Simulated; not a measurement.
# HfSi2P4 bilayer, AB: dipole of the cell against applied field, fitted and tested on a withheld row

System: HfSi2P4 bilayer, AB, 8 P, 4 Si and 2 Hf in the cell. Cell as run: a = 3.587, b = 3.587, c = 39.791 Å, angles 90.0, 90.0, 120.0°, 14 atoms. From the study “HfSi2P4 bilayer (AB) in a perpendicular field”.

Method: plane-wave DFT, PBE-D3(BJ), built-in PAW; response to a field along the normal, atoms held. The program's warnings: xc potential rough in thin density. There is no gap over 0.03 eV, with or without the field. The main runs have no spin polarisation; a magnetic state could lie lower and would change these results. The field series itself is without spin-orbit coupling. The outer anions sit over the metal atoms, one of several polytypes of such layers and not the lowest for every compound.

The table, with one value held back:

```
applied field (V/Å)  dipole of the cell (e·Å)
               -0.3                    -0.436
               -0.1                    -0.145
                  0                     0.000
                0.1                         ?
                0.5                     0.728
```

Choose a law, fit it, and give the withheld dipole of the cell (applied field = 0.1 V/Å).

**Law.** In a weak field the induced dipole is proportional to the field, so the points should lie on a straight line whose intercept is the permanent dipole. In symbols, p = c0 + c1 F, with dipole of the cell in e·Å.

**Fit.** Least squares on 4 rows: the means are 0.025 for F and 0.03675 for the value; the sums about the means are Sxx = 0.3475 and Sxy = 0.505625. So c1 = Sxy/Sxx = 1.45504 and c0 = 0.03675 − c1 × 0.025 = 3.7410e-4.

```
applied field (V/Å)  computed      fit  computed − fit
               -0.3    -0.436  -0.4361          0.0001
               -0.1    -0.145  -0.1451          0.0001
                  0     0.000   0.0004         -0.0004
                0.5     0.728   0.7279          0.0001
```

The slope, 1.46 e Å²/V, is the response of the cell; times 14.40 eV Å it is a polarisability volume α of 21 Å³. Over the cell's area of 11.14 Å², 4πα/A = 23.6 Å, which in a slab model is d (1 − 1/ε).

**Prediction.** At applied field = 0.1 V/Å the law predicts 0.1459 e·Å. The computed value is 0.146 e·Å, within one unit of its last digit of the prediction. The row lies between fitted rows, so this is an interpolation. The miss is of the size of the rounding of the printed values.

Wall times in the study that this comes from, which may hold more runs than are used here (PBE-D3(BJ), HfSi2P4, 14 atoms, k-mesh 18×18×1, cutoff 420 eV), all on 4 threads of Intel Xeon Platinum 8559C (Emerald Rapids), shared host:

| run | runs | wall time |
| --- | --- | --- |
| SCF, bands and DOS | 2 | 77 to 87 s each |
| SCF and bands | 3 | 46 to 56 s each |

[Logs are printed without paths, hosts, clocks, repeated set-up lines and the standing remarks that a program may print on its own settings, such as how far it seeks lower states.]

[Hosts, paths, dates, database ids (printed as entryN), source tags and the programs' standing remarks are cut or masked in the printed files.]

[Maps of the electrostatic potential energy from the program leave out the sawtooth potential of an applied field or a dipole correction, so their vacuum need not be flat; planar profiles and work functions include it.]
